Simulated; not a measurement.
## LiF (model cell, started as zinc blende): heat capacity C_V against temperature, fitted and tested on a withheld row

System: LiF (model cell, started as zinc blende), 1 Li and 1 F in the cell, space group F-43m. Cell as run: a = 3.049, b = 3.049, c = 3.049 Å, angles 60.0, 60.0, 60.0°, 2 atoms. From the study “LiF (model cell, started as zinc blende): from the cell to its phonons”.

Method: DFT PBEsol, scalar-relativistic, plane waves, PAW. Settings shared by all rows: cutoff 420 eV, 8×8×8 k-mesh, 4×4×4 q-mesh, fixed occupations. The program's warnings: phonon interpolation lacks quadrupole term. Without the field, the optical modes at Γ form one degenerate level at 431 cm⁻¹. With the macroscopic field of the longitudinal modes the top of the zone-centre spectrum lies at 657 cm⁻¹, against 431 cm⁻¹ without it. The starting cell was built on a prototype and not taken from a measurement, so the phase need not exist. These are harmonic frequencies at zero temperature: anharmonic shifts, linewidths and thermal expansion are left out.

Harmonic thermodynamic functions per atom, from the density of states. Interpolated from a 4×4×4 q mesh.

Results; the value marked ? is withheld:

| temperature (K) | heat capacity C_V (J/mol-atom/K) |
| --- | --- |
| 0 | 0.00 |
| 50 | 2.07 |
| 100 | 7.03 |
| 200 | 15.27 |
| 300 | 19.52 |
| 400 | 21.59 |
| 500 | 22.70 |
| 600 | 23.34 |
| 700 | 23.75 |
| 800 | ? |
| 900 | 24.21 |
| 1000 | 24.34 |

Q: What heat capacity C_V should the row at temperature = 800 K hold? Fit a suitable law to the other rows.

**Law.** At high temperature the harmonic heat capacity approaches 3R as C_V = 3R (1 − Θ²/20T² + b/T⁴), a parabola in 1/T², with Θ the second-moment Debye temperature. Only rows above 0.85 × 3R are used. In symbols, C_V = c0 + c1 w + c2 w², w = 10⁴/T², with heat capacity C_V in J/mol-atom/K.

**Fit.** Least squares on 6 rows gives c0 = 24.9335, c1 = -60.2066 and c2 = 107.495.

| temperature (K) | w | computed | fit | computed − fit |
| --- | --- | --- | --- | --- |
| 400 | 0.0625 | 21.59 | 21.590 | 0.000 |
| 500 | 0.04 | 22.70 | 22.697 | 0.003 |
| 600 | 0.027778 | 23.34 | 23.344 | -0.004 |
| 700 | 0.020408 | 23.75 | 23.750 | 0.000 |
| 900 | 0.012346 | 24.21 | 24.207 | 0.003 |
| 1000 | 0.01 | 24.34 | 24.342 | -0.002 |

The intercept, 24.93, stands against 3R = 24.94 J/(mol K). From the linear term, Θ = √(−20 × 10⁴ c1 / c0) = 695 K.

**Prediction.** At temperature = 800 K, w = 0.015625, so the law predicts 24.019 J/mol-atom/K. The computed value is 24.02 J/mol-atom/K, within one unit of its last digit of the prediction. The row lies between fitted rows, so this is an interpolation. The miss is of the size of the rounding of the printed values.

Cost of the run (DFPT phonons, PBEsol, LiF, 2 atoms, k-mesh 8×8×8, cutoff 420 eV, q-mesh 4×4×4): 50 s of wall time on 4 threads of Arm Neoverse N1, shared host.

[Hosts, paths, dates, database ids (printed as entryN), source tags and the programs' standing remarks are cut or masked in the printed files.]
